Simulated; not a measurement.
# Calculated records

**1T-HgBrI bilayer (like faces together) in a perpendicular field**

The cell holds 6 atoms: 2 I, 2 Hg and 2 Br. Cell: a = 4.192 Å, b = 4.192 Å, c = 27.645 Å, α = 90.0°, β = 90.0°, γ = 120.0°. Regions: layer 1: 1T-HgBrI, 3 atoms (1 I, 1 Hg and 1 Br); layer 2: 1T-HgBrI, 3 atoms (1 I, 1 Hg and 1 Br). Vacuum lies along c.

* method: plane-wave DFT, PBE-D3(BJ), built-in PAW (and 3 further levels or steps)
* program: unnamed code
* settings of one run: cutoff 420 eV, 18×18×1 k-mesh, smearing width 0.02585 eV, 2 layers, stack 1T-HgBrI bilayer (like faces together), PAW set soft 2
* cost: 11 runs, 12 min in all on 4 threads of Intel Xeon Platinum 8375C at 2.90GHz (Ice Lake), shared host (the runs of this entry)
* notes: The program’s warnings: xc potential rough in thin density. Semilocal functionals give gaps that are too small, and excitons are not included. The field series itself is without spin-orbit coupling.
* gap without field: 1.45 eV
* ionisation energy, upper face: 6.02 eV
* electron affinity, upper face: 4.57 eV
* equivalent conductor thickness, atoms held: 10.5 Å
* largest split over 2k that stays linear in k at 0 V/Å: 0.0944 eV Å
* largest split over 2k that stays linear in k at 0.2 V/Å: 0.491 eV Å

The induced dipole equals that of a perfect conductor 10.48 Å thick, while the outer atoms lie 9.65 Å apart; an out-of-plane ε follows only once a thickness t is chosen, by 1 − 1/ε = 10.48 Å / t. The gap goes from 1.45 eV to 1.18 eV at 0.3 V/Å.

[Hosts, paths, dates, database ids (printed as entryN), source tags and the programs' standing remarks are cut or masked in the printed files.]

[Maps of the electrostatic potential energy from the program leave out the sawtooth potential of an applied field or a dipole correction, so their vacuum need not be flat; planar profiles and work functions include it.]
